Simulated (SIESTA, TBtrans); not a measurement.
# Transport through 5 atomic layers of GaAs(001), As-terminated, between Ag(100) leads (relaxed at zero bias, lead layers held), part 2 of 3

A study of how the conductance of 5 atomic layers of GaAs(001), As-terminated, between Ag(100) leads (relaxed at zero bias, lead layers held) changes with the level of theory. The current runs along the third cell vector; the first and last atoms are layers of the leads.

SIESTA 5.4.2 and TBtrans 5.4.2; PBE, numerical atomic orbitals (DZP), PseudoDojo norm-conserving files converted to PSML; other levels are named step by step (the session's first sound run).

So far. Step 2 (Relaxation with the leads held): The path lists 4 of the run's 5 geometries; the energy of the last one is missing from the table. From the first geometry to the last the energy changes by -0.136 eV. Step 3 (The electrode): SIESTA lists orbital radii in bohr. The longest on the lead's atoms, 6.90 bohr, is 3.65 Å, so two such orbitals overlap up to 7.30 Å; the nearest atoms of layers two apart are 10.58 Å apart.

### Step 4. The junction at zero bias, case PBE, DZP, periodic

This step: PBE, numerical atomic orbitals (DZP), PseudoDojo norm-conserving files converted to PSML; periodic run of the junction (SIESTA 5.4.2).

System of this step: 5 atomic layers of GaAs(001), As-terminated, between Ag(100) leads as built, then relaxed. The cell holds 31 atoms: 26 Ag, 3 As and 2 Ga. Its edges and angles: a = 4.150 Å, b = 4.150 Å, c = 34.060 Å, α = 90.0°, β = 90.0°, γ = 90.0°. Regions: left electrode layer, 8 atoms (8 Ag); scattering region, 15 atoms (10 Ag, 3 As and 2 Ga); right electrode layer, 8 atoms (8 Ag). The structure's axis is c.

The junction runs as a periodic cell, and its Hamiltonian is saved for the transmission.

Input file DEV.fdf:

```
SystemLabel DEV
NumberOfAtoms 31
NumberOfSpecies 3
%block ChemicalSpeciesLabel
  1 47 Ag
  2 33 As
  3 31 Ga
%endblock ChemicalSpeciesLabel
LatticeConstant 1.0 Ang
%block LatticeVectors
  4.150000 0.000000 0.000000
  0.000000 4.150000 0.000000
  0.000000 0.000000 34.060170
%endblock LatticeVectors
AtomicCoordinatesFormat Ang
%block AtomicCoordinatesAndAtomicSpecies
  0.000000 0.000000 1.037500 1
  2.075000 2.075000 1.037500 1
  2.075000 0.000000 3.112500 1
  0.000000 2.075000 3.112500 1
  0.000000 0.000000 5.187500 1
  2.075000 2.075000 5.187500 1
  2.075000 0.000000 7.262500 1
  0.000000 2.075000 7.262500 1
  0.000000 0.000000 9.315765 1
  2.075000 2.075000 9.312442 1
  2.075000 -0.000000 11.260061 1
  0.000000 2.075000 11.499387 1
  -0.000000 0.000000 13.189437 2
  2.075000 -0.000000 14.616601 3
  2.075000 2.075000 15.990649 2
  0.000000 2.075000 17.366315 3
  0.000000 0.000000 18.793554 2
  2.075000 0.000000 20.484994 1
  -0.000000 2.075000 20.725331 1
  -0.000000 0.000000 22.672366 1
  2.075000 2.075000 22.675998 1
  2.075000 -0.000000 24.731772 1
  -0.000000 2.075000 24.738206 1
  0.000000 0.000000 26.797670 1
  2.075000 2.075000 26.797670 1
  2.075000 0.000000 28.872670 1
  0.000000 2.075000 28.872670 1
  0.000000 0.000000 30.947670 1
  2.075000 2.075000 30.947670 1
  2.075000 0.000000 33.022670 1
  0.000000 2.075000 33.022670 1
%endblock AtomicCoordinatesAndAtomicSpecies
XC.Functional GGA
XC.Authors PBE
PAO.BasisSize DZP
PAO.EnergyShift 0.01 Ry
PAO.SplitNorm 0.15
Mesh.Cutoff 300 Ry
ElectronicTemperature 300 K
Spin non-polarized
MaxSCFIterations 200
SCF.MustConverge true
SCF.DM.Tolerance 0.0001
SCF.H.Tolerance 0.001 eV
SCF.Mixer.Method Pulay
SCF.Mixer.Weight 0.05
SCF.Mixer.History 10
WriteMullikenPop 1
%block kgrid.MonkhorstPack
  6 0 0 0.0
  0 6 0 0.0
  0 0 2 0.0
%endblock kgrid.MonkhorstPack
%block TS.Elecs
  Left
  Right
%endblock TS.Elecs
%block TS.Elec.Left
  HS ELEC.TSHS
  DM-init bulk
  chemical-potential Left
  semi-inf-direction -A3
  electrode-position 1
  bulk true
  Eta 0.0001 eV
  Out-of-core true
  tbt.Out-of-core false
%endblock TS.Elec.Left
%block TS.Elec.Right
  HS ELEC.TSHS
  DM-init bulk
  chemical-potential Right
  semi-inf-direction +A3
  electrode-position end -1
  bulk true
  Eta 0.0001 eV
  Out-of-core true
  tbt.Out-of-core false
%endblock TS.Elec.Right
%block TS.ChemPots
  Left
  Right
%endblock TS.ChemPots
%block TS.ChemPot.Left
  mu V/2
  contour.eq
    begin
      C-Left
      T-Left
    end
%endblock TS.ChemPot.Left
%block TS.Contour.C-Left
  part circle
  from -110.0 eV + V/2 to -10 kT + V/2
  points 40
  method g-legendre
%endblock TS.Contour.C-Left
%block TS.Contour.T-Left
  part tail
  from prev to inf
  points 10
  method g-fermi
%endblock TS.Contour.T-Left
%block TS.ChemPot.Right
  mu -V/2
  contour.eq
    begin
      C-Right
      T-Right
    end
%endblock TS.ChemPot.Right
%block TS.Contour.C-Right
  part circle
  from -110.0 eV - V/2 to -10 kT - V/2
  points 40
  method g-legendre
%endblock TS.Contour.C-Right
%block TS.Contour.T-Right
  part tail
  from prev to inf
  points 10
  method g-fermi
%endblock TS.Contour.T-Right
TS.Elecs.Neglect.Principal true
TS.Contours.Eq.Pole 2.5 eV
%block TS.Contours.nEq
  neq
%endblock TS.Contours.nEq
%block TS.Contour.nEq.neq
  part line
  from -|V|/2 - 5 kT to |V|/2 + 5 kT
  delta 0.02 eV
  method mid-rule
%endblock TS.Contour.nEq.neq
Diag.ParallelOverK true
SaveElectrostaticPotential true
DM.UseSaveDM true
SolutionMethod diagon
TS.HS.Save true
```

Launch:

```
$ OMP_NUM_THREADS=1 mpirun -n 4 siesta DEV.fdf > periodic.scf0.out
```

Log:

```text
[set-up: chosen lines alone; mixer, timer, moment and ruler lines and repeats of a warning are left out throughout]
                           *  WELCOME TO SIESTA  *
reinit: Reading from file DEV.fdf
reinit: System Label: DEV
Semicore shell(s) with  8 electrons included in the valence for Ag
Semicore shell(s) with 10 electrons included in the valence for As
Semicore shell(s) with 10 electrons included in the valence for Ga
# WARNING: This information might be incomplete!
siesta: System type = bulk
initatomlists: Number of atoms, orbitals, and projectors:     31   584   558
redata: Spin configuration                          = none
redata: Mesh Cutoff                                 =   300.0000 Ry
redata: Max. number of SCF Iter                     =      200
Total number of electrons:   565.000000
siesta: k-grid: Number of k-points = 46
Attempting to read DM from file... Failed...
InitMesh: MESH = 48 x 48 x 360 = 829440
InitMesh: Mesh cutoff (required, used) =   300.000   308.755 Ry
[...]
iscf     Eharris(eV)        E_KS(eV)     FreeEng(eV)     dDmax    Ef(eV) dHmax(eV)
   scf:    1  -121144.606520  -122030.951691  -122030.979186  1.309438 -0.726908119.436268
   scf:    2  -110280.532875  -118876.449278  -118876.499365  1.032014 -0.439750338.357186
   scf:    3  -121973.847290  -122363.394208  -122363.429300  0.488245 -1.198837 38.149171
   scf:    4  -122418.209934  -122399.553817  -122399.581446  0.149842 -1.390605 18.954386
   scf:    5  -122404.585009  -122406.731579  -122406.757121  0.067990 -1.474101 19.931711
   scf:    6  -122453.013441  -122432.864308  -122432.895940  0.191018 -1.744299  6.613292
   scf:    7  -122471.568650  -122459.903849  -122459.921866  0.440538 -2.345968  2.348890
   scf:    8  -122459.878485  -122460.192149  -122460.210420  0.044195 -2.410023  1.841066
   scf:    9  -122460.108836  -122460.268559  -122460.288416  0.025271 -2.410523  1.375183
   scf:   10  -122460.514103  -122460.447669  -122460.466970  0.014753 -2.417072  0.983783
   scf:   11  -122460.265097  -122460.398084  -122460.417353  0.009598 -2.431554  1.284410
   scf:   12  -122460.510027  -122460.478777  -122460.498307  0.020038 -2.444354  0.220897
   scf:   13  -122460.480221  -122460.480989  -122460.500411  0.003223 -2.451327  0.313449
   scf:   14  -122460.473426  -122460.479132  -122460.498715  0.013237 -2.478079  0.300117
   scf:   15  -122460.461342  -122460.479481  -122460.499525  0.009785 -2.466764  0.271544
   scf:   16  -122460.486257  -122460.485410  -122460.505235  0.003955 -2.475583  0.021836
   scf:   17  -122460.485461  -122460.485443  -122460.505282  0.000432 -2.475538  0.016802
   scf:   18  -122460.485505  -122460.485476  -122460.505330  0.000984 -2.476896  0.018938
   scf:   19  -122460.485508  -122460.485494  -122460.505360  0.000664 -2.477425  0.011692
   scf:   20  -122460.485498  -122460.485497  -122460.505374  0.000539 -2.477946  0.007360
   scf:   21  -122460.485495  -122460.485496  -122460.505381  0.000372 -2.478338  0.004664
   scf:   22  -122460.485490  -122460.485494  -122460.505384  0.000337 -2.478772  0.002895
   scf:   23  -122460.485489  -122460.485492  -122460.505385  0.000251 -2.479148  0.001089
   scf:   24  -122460.485490  -122460.485491  -122460.505385  0.000107 -2.479318  0.001479
   scf:   25  -122460.485493  -122460.485492  -122460.505385  0.000021 -2.479356  0.001579
   scf:   26  -122460.485497  -122460.485494  -122460.505385  0.000033 -2.479383  0.001365
   scf:   27  -122460.485499  -122460.485497  -122460.505385  0.000043 -2.479368  0.000346
SCF Convergence by DM+H criterion
max |DM_out - DM_in|         :     0.0000429423
max |H_out - H_in|      (eV) :     0.0003463292
SCF cycle converged after 27 iterations
[...]
siesta: E_KS(eV) =          -122460.4855
[...]
Max    0.174738    constrained
[...]
siesta: Final energy (eV):
siesta:  Band Struct. =  -17496.590840
siesta:       Kinetic =   47123.138646
siesta:       Hartree =   64103.958549
siesta:         Edftu =       0.000000
siesta:       Eso     =       0.000000
siesta:    Ext. field =       0.000000
siesta:         Exch. =  -18404.051914
siesta:         Corr. =   -1054.876164
siesta:     Bulk bias =       0.000000
siesta:   Exch.-corr. =  -19458.928078
siesta:  Ion-electron = -177073.892172
siesta:       Ion-ion =  -37154.762442
siesta:       Ekinion =       0.000000
siesta: D3 dispersion =       0.000000
siesta:         Total = -122460.485497
siesta:         Fermi =      -2.479368
siesta: Atomic forces (eV/Ang):
siesta:      1    0.000000   -0.000000    0.017125
siesta:      2    0.000000   -0.000000    0.007474
siesta:      3    0.000000    0.000000   -0.026026
siesta:      4   -0.000000   -0.000000   -0.015052
siesta:      5    0.000000   -0.000000    0.045297
siesta:      6   -0.000000    0.000000   -0.037880
siesta:      7    0.000000    0.000000   -0.071186
siesta:      8    0.000000    0.000000   -0.074926
siesta:      9   -0.000000   -0.000000    0.018934
siesta:     10   -0.000000   -0.000000   -0.066098
siesta:     11    0.000000    0.000000    0.059751
siesta:     12    0.000000    0.000000    0.056399
siesta:     13   -0.000000    0.000000   -0.162843
siesta:     14   -0.000000    0.000000   -0.135631
siesta:     15    0.000000    0.000000    0.008149
siesta:     16    0.000000    0.000000    0.133250
siesta:     17   -0.000000    0.000000    0.174738
siesta:     18    0.000000   -0.000000   -0.052404
siesta:     19   -0.000000   -0.000000   -0.054778
siesta:     20   -0.000000    0.000000   -0.010951
siesta:     21    0.000000    0.000000    0.076011
siesta:     22   -0.000000   -0.000000    0.035330
siesta:     23   -0.000000    0.000000   -0.002586
siesta:     24   -0.000000   -0.000000   -0.014813
siesta:     25   -0.000000   -0.000000    0.068352
siesta:     26    0.000000    0.000000    0.020616
siesta:     27   -0.000000    0.000000    0.031111
siesta:     28    0.000000   -0.000000   -0.013040
siesta:     29    0.000000    0.000000   -0.003517
siesta:     30    0.000000    0.000000    0.002214
siesta:     31   -0.000000   -0.000000    0.002021
siesta: ----------------------------------------
siesta:    Tot    0.000000    0.000000    0.015041
[...]
WARNING: BASIS_ENTHALPY and BASIS_HARRIS_ENTHALPY files are deprecated. They will be removed in future releases.
[...]
Mulliken Atomic Populations:
Atom #   charge [q] valence [e]  Species
     1    -0.001315   19.001315  Ag
     2     0.000970   18.999030  Ag
     3    -0.000941   19.000941  Ag
     4    -0.000491   19.000491  Ag
     5     0.001241   18.998759  Ag
     6     0.002606   18.997394  Ag
     7     0.000844   18.999156  Ag
     8    -0.011402   19.011402  Ag
     9     0.003422   18.996578  Ag
    10    -0.009534   19.009534  Ag
    11    -0.011143   19.011143  Ag
    12     0.122156   18.877844  Ag
    13     0.136484   14.863516  As
    14    -0.538512   13.538512  Ga
    15     0.608823   14.391177  As
    16    -0.537855   13.537855  Ga
    17     0.137178   14.862822  As
    18     0.121789   18.878211  Ag
    19    -0.012362   19.012362  Ag
    20     0.005181   18.994819  Ag
    21    -0.008246   19.008246  Ag
    22    -0.011950   19.011950  Ag
    23     0.000544   18.999456  Ag
    24    -0.000008   19.000008  Ag
    25     0.001353   18.998647  Ag
    26    -0.000017   19.000017  Ag
    27    -0.000058   19.000058  Ag
    28    -0.001280   19.001280  Ag
    29     0.001009   18.998991  Ag
    30     0.000762   18.999238  Ag
    31     0.000754   18.999246  Ag
--------------------
 Total     0.000000
[...]
Job completed
Job completed
```

Run time: 4.6 min. Hardware: 4 MPI ranks of Arm Neoverse V2, shared host; peak memory 1.4 GiB.

This step gave:

```
free energy  : -122460.5054 eV
Fermi energy : -2.479 eV
orbitals     : 584
lead step    : 0.006162 eV
```

This run is periodic; the leads' self-energies come in only at the next step. Counted from each run's Fermi level, the end layer's on-site energies lie 0.0062 eV from those of the bulk electrode, a small step on average.

### Step 5. Transmission at zero bias, case PBE, DZP, periodic

This step: PBE, numerical atomic orbitals (DZP), PseudoDojo norm-conserving files converted to PSML; Hamiltonian of the periodic cell between leads' self-energies (TBtrans 5.4.2).

With the Hamiltonian fixed, the transmission follows on an energy grid along the real axis; no further self-consistency is needed.

Input file TBT.fdf:

```
TS.Voltage 0 eV
TBT.HS DEV.TSHS
%block TBT.k
  12 0 0 0.0
  0 12 0 0.0
  0 0 1 0.0
%endblock TBT.k
%block TBT.Contour.line
  from -1.02 eV to 1.02 eV
  delta 0.04 eV
  method mid-rule
%endblock TBT.Contour.line
TBT.T.Bulk true
TBT.DOS.Gf true
TBT.T.Eig 0
TBT.Elecs.Eta 0.0001 eV
%include DEV.fdf
```

Launch:

```
$ OMP_NUM_THREADS=1 mpirun -n 4 tbtrans TBT.fdf > periodic.tbt0.out
```

Log:

```text
[set-up: chosen lines alone; mixer, timer, moment and ruler lines and repeats of a warning are left out throughout]
                           *  WELCOME TO TBtrans  *
reinit: Reading from file TBT.fdf
reinit: System Label: DEV
tbt: Number of transport k-points = 74
tbt: Electronic temperature (reference)             =  300.0000 K
tbt: No applied bias
tbt:           >> Electrodes <<
tbt: >> Left
tbt:   Chemical shift                               =    0.000000 eV
tbt:   Electronic temperature                       =  300.000000 K
tbt:   Electrode self-energy imaginary Eta          =  0.1000E-03 eV
tbt: >> Right
tbt:   Chemical shift                               =    0.000000 eV
tbt:   Electronic temperature                       =  300.000000 K
tbt:   Electrode self-energy imaginary Eta          =  0.1000E-03 eV
ts:              >> TBtrans contour <<
 Left principal cell is perfect!
 Right principal cell is perfect!
Region (15): [A]-device
  [ 9 -- 23 ]
  [ 1 -- 8 ]
  [ 9 -- 14 ]
  [ 24 -- 31 ]
  [ 17 -- 23 ]
Region (3): [TRI] device region
tbt: [memory] sum of electrode and sparse: 12.060 MB
tbt: Estimated file size of DEV.TBT.nc: 8.460 MB
[...]
Currents (ensure entire Fermi function window):
Left -> Right, V [V] / I [A]:  0.00000     V /  0.00000     A
Left -> Right, V [V] / P [W]:  0.00000     V /  0.00000     W
```

Run time: 5.7 min. Hardware: 4 MPI ranks; peak memory 0.22 GiB.

This step gave:

```yaml
transmission_at_the_fermi_level: 0.3298
open_channels_of_the_lead: 1.840
conductance: 0.3300 G₀
conductance_per_area: 1.48e14 S/m²
```

One spin. Transmission against energy, zero at the Fermi level:

| energy (eV) | transmission |
| --- | --- |
| -1.000 | 0.332 |
| -0.960 | 0.330 |
| -0.880 | 0.365 |
| -0.840 | 0.385 |
| -0.800 | 0.399 |
| -0.720 | 0.401 |
| -0.680 | 0.394 |
| -0.640 | 0.369 |
| -0.560 | 0.358 |
| -0.520 | 0.351 |
| -0.440 | 0.336 |
| -0.400 | 0.337 |
| -0.360 | 0.341 |
| -0.280 | 0.363 |
| -0.240 | 0.375 |
| -0.200 | 0.386 |
| -0.120 | 0.347 |
| -0.080 | 0.328 |
| -0.040 | 0.323 |
| 0.000 | 0.330 |
| 0.040 | 0.339 |
| 0.080 | 0.320 |
| 0.120 | 0.332 |
| 0.200 | 0.313 |
| 0.240 | 0.347 |
| 0.280 | 0.331 |
| 0.360 | 0.365 |
| 0.400 | 0.363 |
| 0.440 | 0.363 |
| 0.520 | 0.367 |
| 0.560 | 0.371 |
| 0.640 | 0.379 |
| 0.680 | 0.384 |
| 0.720 | 0.388 |
| 0.800 | 0.399 |
| 0.840 | 0.405 |
| 0.880 | 0.412 |
| 0.960 | 0.430 |
| 1.000 | 0.441 |

At the mean Fermi level; k in fractions of b1, b2. Transmission by k, the first 40 of 74 rows:

| k1 | k2 | weight | t |
| --- | --- | --- | --- |
| -0.4167 | 0 | 0.01389 | 1.074 |
| -0.3333 | 0 | 0.01389 | 1.015 |
| -0.25 | 0 | 0.01389 | 0.948 |
| -0.1667 | 0 | 0.01389 | 0.222 |
| -0.08333 | 0 | 0.01389 | 0.6909 |
| 0 | 0 | 0.006944 | 0.9996 |
| 0.5 | 0 | 0.006944 | 1.09 |
| -0.4167 | 0.08333 | 0.01389 | 0.5645 |
| -0.3333 | 0.08333 | 0.01389 | 0.5136 |
| -0.25 | 0.08333 | 0.01389 | 0.3833 |
| -0.1667 | 0.08333 | 0.01389 | 0.2304 |
| -0.08333 | 0.08333 | 0.01389 | 0.7885 |
| 0 | 0.08333 | 0.01389 | 0.7124 |
| 0.08333 | 0.08333 | 0.01389 | 0.7885 |
| 0.1667 | 0.08333 | 0.01389 | 0.2304 |
| 0.25 | 0.08333 | 0.01389 | 0.3833 |
| 0.3333 | 0.08333 | 0.01389 | 0.5136 |
| 0.4167 | 0.08333 | 0.01389 | 0.5645 |
| 0.5 | 0.08333 | 0.01389 | 0.5852 |
| -0.4167 | 0.1667 | 0.01389 | 0.3445 |
| -0.3333 | 0.1667 | 0.01389 | 0.2721 |
| -0.25 | 0.1667 | 0.01389 | 0.1816 |
| -0.1667 | 0.1667 | 0.01389 | 0.03339 |
| -0.08333 | 0.1667 | 0.01389 | 0.2196 |
| 0 | 0.1667 | 0.01389 | 0.2249 |
| 0.08333 | 0.1667 | 0.01389 | 0.2196 |
| 0.1667 | 0.1667 | 0.01389 | 0.03339 |
| 0.25 | 0.1667 | 0.01389 | 0.1816 |
| 0.3333 | 0.1667 | 0.01389 | 0.2721 |
| 0.4167 | 0.1667 | 0.01389 | 0.3445 |
| 0.5 | 0.1667 | 0.01389 | 0.411 |
| -0.4167 | 0.25 | 0.01389 | 0.009252 |
| -0.3333 | 0.25 | 0.01389 | 0.01723 |
| -0.25 | 0.25 | 0.01389 | 0.004195 |
| -0.1667 | 0.25 | 0.01389 | 0.1788 |
| -0.08333 | 0.25 | 0.01389 | 0.3808 |
| 0 | 0.25 | 0.01389 | 0.9365 |
| 0.08333 | 0.25 | 0.01389 | 0.3808 |
| 0.1667 | 0.25 | 0.01389 | 0.1788 |
| 0.25 | 0.25 | 0.01389 | 0.004195 |

Mulliken DOS an atom, one spin over height of the atomic layer and energy from the Fermi level.

Ten even steps from '_' (0.069 states/eV) to '@' (0.324 states/eV), each cell a mean:
```
......______....::::
......______........
......______....::::
::....______....::::
::....______....::::
......______::..::::
::..::______::..::::
::--@@______@@::::--
..::@@__..__@@::::::
..::##__..__##::....
::::##__::__##::::..
::::++__..__++::::::
::::**__..__**::::::
::--%%__..__@@--::..
::--%%__..__%%--::::
::::**__..__**::::--
....==______==..::::
....==__..__==......
..::++__..__**::....
..::**__..__**::....
..--@@..::..@@--....
..--%%..::..%%--....
```
Columns: height of the atomic layer (Å) from 9.31 to 24.7 (not evenly spaced); rows upwards: energy from the Fermi level (eV) from -1 to 1.

One spin. The open channels of the lead by energy, zero at the Fermi level:

| energy (eV) | open channels of the lead |
| --- | --- |
| -1.000 | 1.53 |
| -0.920 | 1.56 |
| -0.800 | 1.67 |
| -0.720 | 1.67 |
| -0.600 | 1.67 |
| -0.520 | 1.70 |
| -0.440 | 1.76 |
| -0.320 | 1.81 |
| -0.240 | 1.78 |
| -0.160 | 1.84 |
| -0.040 | 1.84 |
| 0.000 | 1.84 |
| 0.040 | 1.84 |
| 0.160 | 1.78 |
| 0.240 | 1.87 |
| 0.320 | 1.92 |
| 0.440 | 1.87 |
| 0.520 | 1.92 |
| 0.600 | 1.92 |
| 0.720 | 1.92 |
| 0.800 | 1.98 |
| 0.920 | 1.92 |
| 1.000 | 1.92 |

One spin; device region. The density of states, device by energy, zero at the Fermi level; read off at these points:

| energy (eV) | density of states, device (states/eV) |
| --- | --- |
| -1.000 | 2.07 |
| -0.960 | 2.03 |
| -0.920 | 2.98 |
| -0.880 | 1.98 |
| -0.840 | 1.89 |
| -0.800 | 1.83 |
| -0.720 | 1.80 |
| -0.680 | 1.95 |
| -0.640 | 1.71 |
| -0.560 | 1.72 |
| -0.520 | 1.73 |
| -0.440 | 1.98 |
| -0.400 | 2.20 |
| -0.360 | 2.21 |
| -0.320 | 2.25 |
| -0.280 | 2.16 |
| -0.240 | 2.18 |
| -0.200 | 2.19 |
| -0.120 | 1.99 |
| -0.080 | 1.91 |
| -0.040 | 1.89 |
| 0.000 | 1.98 |
| 0.040 | 2.13 |
| 0.080 | 2.17 |
| 0.120 | 2.24 |
| 0.200 | 1.89 |
| 0.240 | 2.42 |
| 0.280 | 2.20 |
| 0.320 | 2.73 |
| 0.360 | 2.03 |
| 0.400 | 1.74 |
| 0.440 | 1.53 |
| 0.520 | 1.60 |
| 0.560 | 1.69 |
| 0.640 | 1.59 |
| 0.680 | 1.58 |
| 0.720 | 1.57 |
| 0.800 | 1.57 |
| 0.840 | 1.57 |
| 0.880 | 1.56 |
| 0.960 | 1.59 |
| 1.000 | 1.60 |

The conductance is 0.330 G0. By hand: With G0 = 2e²/h = 77.48 µS, G = 0.330 × 77.48 µS = 25.6 µS, a resistance of 39.1 kΩ a cell. Per area that is a resistance of 0.00673 Ω µm², or 5.53 fΩ m² once the contact resistance of the lead's 1.838 channels (thermal mean) is taken off.

[end of part 2 of 3]

[Logs are printed without paths, hosts, clocks, repeated set-up lines and the standing remarks that a program may print on its own settings, such as how far it seeks lower states.]

[Hosts, paths, dates, database ids (printed as entryN), source tags and the programs' standing remarks are cut or masked in the printed files.]

[The hand estimate by Mott's formula is printed only where it lies within 25 % of the full integral.]
